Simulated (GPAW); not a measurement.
## STM contrast on S/Pd(111)

Wanted: filled- and empty-state images of S/Pd(111), with its work function.

Program: GPAW 26.7.0. Level of theory: GPAW, PAW setups; slab in vacuum, relaxation, in the first sound run; inputs show where later runs differ. Results are calculated unless marked as measured.

## (1) Set-up

The cell holds 5 atoms: 4 Pd and 1 S. Its edges and angles: a = 2.751 Å, b = 2.751 Å, c = 26.748 Å, α = 90.0°, β = 90.0°, γ = 60.0°. Vacuum lies along c.

## (2) Relaxing the atoms

Forces are removed first; all later runs use this geometry. The lowest 2 atoms are held at bulk positions and keep their forces.

File run.py:

```python
import json
import numpy as np
from ase import Atoms
from ase.constraints import FixAtoms
from ase.optimize import BFGS
from gpaw import GPAW, PW

slab = Atoms(
    ['Pd', 'Pd', 'Pd', 'Pd', 'S'],
    positions=[
        [0.00000, 0.00000, 9.00000],
        [1.37532, 0.79404, 11.24589],
        [2.75065, 1.58809, 13.49179],
        [0.00000, 0.00000, 15.73768],
        [2.75065, 1.58809, 17.74811]],
    cell=[[2.75065, 0.0, 0.0], [1.37532, 2.38213, 0.0], [0.0, 0.0, 26.74811]],
    pbc=[True, True, False])

slab.calc = GPAW(mode=PW(400), xc='PBE', kpts={'size': (13, 13, 1), 'gamma': True},
                 occupations={'name': 'fermi-dirac', 'width': 0.1}, nbands='160%',
                 convergence={'density': 1e-05}, maxiter=200,
                 poissonsolver={'dipolelayer': 'xy'},
                 symmetry={'tolerance': 1e-3, 'extra_ids': [1, 1, 0, 0, 0]}, txt='slab.txt')
result = {}
slab.set_constraint(FixAtoms([0, 1]))
path = []
opt = BFGS(slab, maxstep=0.2)
opt.attach(lambda: path.append((slab.get_potential_energy(), slab.positions.tolist(), slab.get_forces().tolist())))
result['relaxed'] = bool(opt.run(fmax=0.03, steps=40))
result['path'] = path
energy = slab.get_potential_energy()
fermi = slab.calc.get_fermi_level()
v = slab.calc.get_electrostatic_potential().mean((0, 1)) - fermi
n = slab.calc.get_pseudo_density().mean((0, 1))
L = slab.cell[2, 2]
z = np.arange(len(v)) * L / len(v)
low, high = slab.positions[:, 2].min(), slab.positions[:, 2].max()
below, above = np.interp([low - 6.8, high + 6.8], z, v)
slopes = [np.interp(x, z, np.gradient(v, z)) for x in (low - 6.8, high + 6.8)]
eps = np.array([[slab.calc.get_eigenvalues(k, s) for k in range(len(slab.calc.get_ibz_k_points()))]
                for s in range(slab.calc.get_number_of_spins())]) - fermi
top, bottom = eps[eps < 0].max(), eps[eps > 0].min()
dipole = slab.get_dipole_moment()[2]
print(f'energy {energy:.4f} eV, Fermi level {fermi:.4f} eV, dipole {dipole:.5f} e A')
print(f'potential 6.8 A off the faces, from the Fermi level: lower {below:.4f} eV, upper {above:.4f} eV')
print(f'slope of the potential there: lower {slopes[0]:.5f}, upper {slopes[1]:.5f} eV/A')
print(f'nearest levels on the mesh: {top:.4f} and {bottom:.4f} eV')
print('magnetic moment', round(slab.get_magnetic_moment(), 3))
result.update(energy=energy, fermi=fermi, dipole=dipole, below=below, above=above, slopes=slopes, edges=[top, bottom],
              z=z.tolist(), v=v.tolist(), n=n.tolist(), positions=slab.positions.tolist(),
              forces=slab.get_forces(apply_constraint=False).tolist(), moments=slab.get_magnetic_moments().tolist())
json.dump(result, open('result.json', 'w'))
```

Launch:

```sh
$ OMP_NUM_THREADS=1 OPENBLAS_NUM_THREADS=1 python run.py
```

The log of the run:

```text
Step          Energy          fmax
BFGS:    0      -18.278262        1.059951
BFGS:    1      -18.296738        0.893381
BFGS:    2      -18.338008        0.324000
BFGS:    3      -18.339492        0.265302
BFGS:    4      -18.343092        0.160782
BFGS:    5      -18.345443        0.151850
BFGS:    6      -18.346617        0.141986
BFGS:    7      -18.347503        0.177950
BFGS:    8      -18.349253        0.206003
BFGS:    9      -18.352196        0.193052
BFGS:   10      -18.354701        0.111006
BFGS:   11      -18.355577        0.046071
BFGS:   12      -18.355727        0.008470
energy -18.2347 eV, Fermi level 1.1400 eV, dipole 0.01426 e A
potential 6.8 A off the faces, from the Fermi level: lower 5.2170 eV, upper 4.8194 eV
slope of the potential there: lower -0.00001, upper -0.00003 eV/A
nearest levels on the mesh: -0.0144 and 0.0067 eV
magnetic moment 0.0
```

Wall time 24 min (1 thread of Arm Neoverse V2, shared host); peak memory 0.25 GiB.

The steps of the relaxation:

```tsv
step	energy less that of the first step (eV)	largest force (eV/Å)
1	0.0000	1.0600
2	-0.0194	0.8934
3	-0.0655	0.3240
4	-0.0668	0.2653
5	-0.0706	0.1608
6	-0.0737	0.1518
7	-0.0755	0.1420
8	-0.0767	0.1780
9	-0.0788	0.2060
10	-0.0816	0.1931
11	-0.0834	0.1110
12	-0.0836	0.0461
13	-0.0834	0.0085
```

The atoms that moved most (Å):

```tsv
atom	dx	dy	dz	length
Pd4	0.000	0.000	0.196	0.196
S5	0.000	0.000	0.072	0.072
Pd3	0.000	0.000	0.067	0.067
```

The relaxed structure:

```cif
data_structure
_symmetry_space_group_name_H-M 'P 1'
_symmetry_Int_Tables_number 1
_cell_length_a 2.7506
_cell_length_b 2.7506
_cell_length_c 26.7481
_cell_angle_alpha 90.000
_cell_angle_beta 90.000
_cell_angle_gamma 60.000
_cell_volume 175.26
loop_
_atom_site_label
_atom_site_type_symbol
_atom_site_fract_x
_atom_site_fract_y
_atom_site_fract_z
_atom_site_occupancy
Pd1 Pd 0.00000 0.00000 0.33647 1
Pd2 Pd 0.33333 0.33333 0.42044 1
Pd3 Pd 0.66667 0.66667 0.50690 1
Pd4 Pd 0.00000 0.00000 0.59568 1
S5 S 0.66667 0.66667 0.66621 1
```

Numbers from this step:

| Property | Result |
| --- | --- |
| dipole along the normal | 0.01426 e·Å |
| levels nearest the Fermi level on the mesh | -0.01444, 0.006676 eV from the Fermi level |
| upper work function | 4.819 eV |
| lower work function | 5.217 eV |

The electrostatic potential energy of an electron (without an applied field's), less the Fermi level, planar mean oscillates, so the rows of the table below give means over windows of 2.25 Å about each position, cut where the curve ends. Its maxima inside the range that stand out by 2 % of the span (Å: eV): 10.2: 0.782, 12.4: 1.15, 14.8: 1.30, 16.9: -2.83. Its minima: 9.0: -23.1, 11.2: -23.3, 13.6: -23.2, 15.9: -23.8, 17.9: -26.9.

Electrostatic potential energy of an electron (without an applied field's), less the Fermi level, planar mean against z; means over each step:

```tsv
z (Å)	electrostatic potential energy of an electron (without an applied field's), less the Fermi level, planar mean (eV)
1.12	5.20
3.38	5.22
5.62	5.20
7.88	-2.29
10.12	-9.43
12.38	-8.71
14.62	-8.24
16.88	-14.5
19.12	0.0626
21.38	4.82
23.62	4.82
25.88	4.83
```

Table of pseudo valence density, planar mean by z:

```tsv
z (Å)	pseudo valence density, planar mean (e/Å³)
5.5	1.7e-4
6.0	6.5e-4
6.5	0.00257
7.0	0.00997
7.5	0.0395
8.0	0.185
8.5	0.896
9.0	2.72
9.5	0.923
10.0	0.292
10.5	0.427
11.0	1.94
11.5	1.90
12.0	0.410
12.5	0.259
13.0	0.735
13.5	2.66
14.0	1.12
14.5	0.286
15.0	0.281
15.5	1.14
16.0	2.59
16.5	0.725
17.0	0.425
17.5	0.555
18.0	0.518
18.5	0.355
19.0	0.0932
19.5	0.0182
20.0	0.00372
20.5	7.5e-4
21.0	1.5e-4
```

The relaxation lowered the energy of the cell by 0.0834 eV (energies extrapolated to zero smearing; the optimiser's log prints free energies). The largest force left on a free atom is 0.0085 eV/Å.

## (3) Plane waves, PBE

The work function is the vacuum plateau of the electrostatic potential less the Fermi level; a dipole layer lets the two faces have plateaus of their own.

This step: GPAW, PAW setups; slab in vacuum (GPAW 26.7.0).

Changes to run.py since step 2:

```diff
@@ -3,4 +3,3 @@
 from ase import Atoms
-from ase.constraints import FixAtoms
-from ase.optimize import BFGS
+from ase.dft.stm import STM
 from gpaw import GPAW, PW
@@ -12,5 +11,5 @@
         [1.37532, 0.79404, 11.24589],
-        [2.75065, 1.58809, 13.49179],
-        [0.00000, 0.00000, 15.73768],
-        [2.75065, 1.58809, 17.74811]],
+        [2.75065, 1.58809, 13.55864],
+        [0.00000, -0.00000, 15.93339],
+        [2.75065, 1.58809, 17.81993]],
     cell=[[2.75065, 0.0, 0.0], [1.37532, 2.38213, 0.0], [0.0, 0.0, 26.74811]],
@@ -22,10 +21,4 @@
                  poissonsolver={'dipolelayer': 'xy'},
-                 symmetry={'tolerance': 1e-3, 'extra_ids': [1, 1, 0, 0, 0]}, txt='slab.txt')
+                 symmetry={'tolerance': 1e-3}, txt='slab.txt')
 result = {}
-slab.set_constraint(FixAtoms([0, 1]))
-path = []
-opt = BFGS(slab, maxstep=0.2)
-opt.attach(lambda: path.append((slab.get_potential_energy(), slab.positions.tolist(), slab.get_forces().tolist())))
-result['relaxed'] = bool(opt.run(fmax=0.03, steps=40))
-result['path'] = path
 energy = slab.get_potential_energy()
@@ -51,2 +44,16 @@
               forces=slab.get_forces(apply_constraint=False).tolist(), moments=slab.get_magnetic_moments().tolist())
+
+# Images need the states of the whole zone, up to time reversal
+slab.calc = slab.calc.fixed_density(symmetry={'point_group': False}, txt='states.txt', nbands='220%',
+                                    convergence={'bands': 'CBM+0.8'})
+stm = STM(slab)
+result['stm'] = []
+for bias in [-0.5, 0.5]:
+    height = high + 4.0
+    current = stm.get_averaged_current(bias, height)
+    x, y, h = stm.scan(bias, current)
+    i, f = divmod(height / L * stm.ldos.shape[2], 1)
+    I = abs((1 - f) * stm.ldos[:, :, int(i)] + f * stm.ldos[:, :, int(i) + 1])
+    print(f'bias {bias} V: mean current at 4.0 A {current:.4e}, corrugation {np.ptp(h):.4f} A')
+    result['stm'].append(dict(bias=bias, current=current, h=(h - high).tolist(), I=I.tolist()))
 json.dump(result, open('result.json', 'w'))
```

The log of the run:

```text
energy -18.2347 eV, Fermi level 1.1399 eV, dipole 0.01432 e A
potential 6.8 A off the faces, from the Fermi level: lower 5.2174 eV, upper 4.8194 eV
slope of the potential there: lower -0.00001, upper -0.00001 eV/A
nearest levels on the mesh: -0.0145 and 0.0067 eV
magnetic moment 0.0
bias -0.5 V: mean current at 4.0 A 1.0284e-06, corrugation 0.0241 A
bias 0.5 V: mean current at 4.0 A 2.5367e-06, corrugation 0.0892 A
```

Elapsed: 8.9 min, on 1 thread; peak memory 0.68 GiB.

Numbers from this step:

```
dipole along the normal                    : 0.01432 e·Å
levels nearest the Fermi level on the mesh : -0.01447, 0.006674 eV from the Fermi level
corrugation -0.5                           : 0.02409 Å
corrugation 0.5                            : 0.08924 Å
```

The electrostatic potential energy of an electron (without an applied field's), less the Fermi level, planar mean by z:

z (Å), electrostatic potential energy of an electron (without an applied field's), less the Fermi level, planar mean (eV) and a bar from the least value:
```
      0.0        5.0 ##############################
      0.5        5.2 ##############################
      1.0        5.2 ##############################
      1.5        5.2 ##############################
      2.0        5.2 ##############################
      2.5        5.2 ##############################
      3.0        5.2 ##############################
      3.5        5.2 ##############################
      4.0        5.2 ##############################
      4.5        5.2 ##############################
      5.0        5.2 ##############################
      5.5        5.2 ##############################
      6.0        5.2 ##############################
      6.5        5.2 ##############################
      7.0        5.0 ##############################
      7.5        4.3 #############################
      8.0        1.5 ##########################
      8.5       -9.6 ##############
      9.0      -23.0 
      9.5       -9.6 ##############
     10.0        0.4 #########################
     10.5       -2.9 #####################
     11.0      -18.9 #####
     11.5      -18.5 #####
     12.0       -2.7 ######################
     12.5        0.9 #########################
     13.0       -7.8 ################
     13.5      -22.8 #
     14.0      -11.8 ############
     14.5        0.1 #########################
     15.0       -0.2 ########################
     15.5      -12.7 ###########
     16.0      -23.3 
     16.5       -9.0 ###############
     17.0       -3.2 #####################
     17.5      -16.7 #######
     18.0      -22.7 #
     18.5       -2.8 ######################
     19.0        3.2 ############################
     19.5        4.5 #############################
     20.0        4.8 ##############################
     20.5        4.8 ##############################
     21.0        4.8 ##############################
     21.5        4.8 ##############################
     22.0        4.8 ##############################
     22.5        4.8 ##############################
     23.0        4.8 ##############################
     23.5        4.8 ##############################
     24.0        4.8 ##############################
     24.5        4.8 ##############################
     25.0        4.8 ##############################
     25.5        4.8 ##############################
     26.0        4.8 ##############################
     26.5        4.9 ##############################
```

The pseudo valence density, planar mean oscillates, so the rows of the table below give means over windows of 2.35 Å about each position, cut where the curve ends. Its maxima inside the range that stand out by 2 % of the span (Å: e/Å³): 9.0: 2.75, 11.3: 2.63, 13.5: 2.67, 15.8: 2.63, 17.5: 0.562. Its minima: 10.1: 0.270, 12.4: 0.238, 14.8: 0.221, 16.9: 0.409.

Table of pseudo valence density, planar mean by z; means over each step:

```tsv
z (Å)	pseudo valence density, planar mean (e/Å³)
3.53	3.5e-6
5.88	0.00179
8.23	0.871
10.58	1.09
12.93	1.05
15.28	1.04
17.63	0.476
19.98	0.0238
22.33	1.4e-5
```

Tip height over the top atom over a1 and a2. Sample bias -0.5 V, constant current at the mean current 4.0 Å over the top atom.

Ten even steps from '_' (3.989 Å) to '@' (4.013 Å):
```
----..::==--++%%%%++--==::..
______::==++++**%%**++++==::
::____::==++**########**++==
==::..::==--++##########++--
++++::::++++++**########**++
##**--::--**##%%%%######%%%%
@@**--::::--**@@%%**####**%%
##**--::--::--**##++++**++++
++**--::++++::--**++--++++--
==++--::--++--::--++========
::::::::::::::::::::::::::::
____..::----------::..____..
--____::++********++::____--
++--__::==++##@@##++==::__--
```
Columns: a1 from 0 to 0.929; rows upwards: a2 from 0 to 0.929.

Local density of states summed over the bias window over a1 and a2. Sample bias -0.5 V, constant height 4.0 Å over the top atom.

Ten even steps from '0' (0.99 × 1e-6 arbitrary) to '9' (1.07 × 1e-6 arbitrary):
```
33124359953421
00024557975542
20024568998654
42124358989853
55335557988975
86313689999999
97322379978879
87333337855655
56335533653553
45323532354444
22312332132222
00133333331001
30025677652003
63024589854203
```
Columns: a1 from 0 to 0.929; rows upwards: a2 from 0 to 0.929.

Tip height over the top atom over a1 and a2. Sample bias 0.5 V, constant current at the mean current 4.0 Å over the top atom.

Ten even steps from '_' (3.962 Å) to '@' (4.051 Å):
```
----------++**####**++------
----------==##%%@@%%##==----
----------==**%%@@@@%%**==--
----::----++##%%@@@@@@%%##++
==--::::--==**%%@@@@@@@@%%**
==--::..::--==##@@@@@@@@@@##
==--::....::--==##%%%%%%%%##
==--::..__..::--==**##**##**
==--::..____..::--==++====++
----::..______..::----------
----::............::--------
----::::::::::::::::::------
----------------------------
::--------==========--------
```
Columns: a1 from 0 to 0.929; rows upwards: a2 from 0 to 0.929.

Local density of states summed over the bias window over a1 and a2. Sample bias 0.5 V, constant height 4.0 Å over the top atom.

Ten even steps from '_' (2.22 × 1e-6 arbitrary) to '@' (2.88 × 1e-6 arbitrary):
```
--------==++########++==----
--------==++##%%@@%%##++==--
--------==++##%%@@@@%%##++==
==------==++##%%@@@@@@%%##++
++--::::--++##%%@@@@@@@@%%##
++==::::::==++##@@@@@@@@@@##
++--::....::--++##%%%%%%%%##
++--::..__..::--++##########
++==::..____..::==++++++++++
==--::..______..::--========
----::::........::::----====
------::::::::::::::--------
----------==----==----------
--------==++++++++++==------
```
Columns: a1 from 0 to 0.929; rows upwards: a2 from 0 to 0.929.

Force by atom:

```tsv
atom	x (eV/Å)	y (eV/Å)	z (eV/Å)	size
Pd1	0.000	0.000	-0.344	0.344
Pd2	0.000	0.000	0.346	0.346
Pd3	0.000	0.000	0.003	0.003
Pd4	0.000	0.000	-0.009	0.009
S5	0.000	0.000	0.003	0.003
```

The potential is flat to 1.5e-5 eV/Å where it is read, so the vacuum is wide enough.

## (4) A changed run

One more run, with changed settings.

Changes to run.py since step 3:

```diff
@@ -3,3 +3,2 @@
 from ase import Atoms
-from ase.dft.stm import STM
 from gpaw import GPAW, PW
@@ -19,3 +18,3 @@
                  occupations={'name': 'fermi-dirac', 'width': 0.1}, nbands='160%',
-                 convergence={'density': 1e-05}, maxiter=200,
+                 convergence={'density': 1e-05}, maxiter=3,
                  poissonsolver={'dipolelayer': 'xy'},
@@ -44,16 +43,2 @@
               forces=slab.get_forces(apply_constraint=False).tolist(), moments=slab.get_magnetic_moments().tolist())
-
-# Images need the states of the whole zone, up to time reversal
-slab.calc = slab.calc.fixed_density(symmetry={'point_group': False}, txt='states.txt', nbands='220%',
-                                    convergence={'bands': 'CBM+0.8'})
-stm = STM(slab)
-result['stm'] = []
-for bias in [-0.5, 0.5]:
-    height = high + 4.0
-    current = stm.get_averaged_current(bias, height)
-    x, y, h = stm.scan(bias, current)
-    i, f = divmod(height / L * stm.ldos.shape[2], 1)
-    I = abs((1 - f) * stm.ldos[:, :, int(i)] + f * stm.ldos[:, :, int(i) + 1])
-    print(f'bias {bias} V: mean current at 4.0 A {current:.4e}, corrugation {np.ptp(h):.4f} A')
-    result['stm'].append(dict(bias=bias, current=current, h=(h - high).tolist(), I=I.tolist()))
 json.dump(result, open('result.json', 'w'))
```

The log of the run:

```text
gpaw.KohnShamConvergenceError
```

Run time: 19 s. Hardware: 1 thread; peak memory 0.24 GiB.

The run stopped without converging, so none of its numbers is a property of the system.

The fault put into the input: too few SCF iterations (maxiter = 3).

## (5) What came out

```
work function, upper and lower face : 4.819 and 5.217 eV
dipole along the normal             : 0.0143 e Å
corrugation at -0.5 V               : 0.0241 Å
corrugation at 0.5 V                : 0.0892 Å
```

The corrugation at constant current is largest at 0.5 V, where the tip height varies by 0.089 Å over the cell. Negative sample bias images filled states, positive bias empty ones. The two faces differ by 0.40 eV, the step that the slab's dipole makes (e p/(ε0 A) gives 0.40 eV), so the dipole layer is needed. The images are of Tersoff-Hamann type: an s-wave tip, no tip-sample forces, heights closer than in a microscope. The cell of 6.55 Å² holds one S, started on one chosen site; other sites and coverages weren't tried. The in-plane lattice was kept as typed, which isn't the functional's own and leaves some strain; spin-orbit coupling and temperature are left out.

[Logs are printed without paths, hosts, clocks, repeated set-up lines and the standing remarks that a program may print on its own settings, such as how far it seeks lower states.]

[Hosts, paths, dates, database ids (printed as entryN), source tags and the programs' standing remarks are cut or masked in the printed files.]
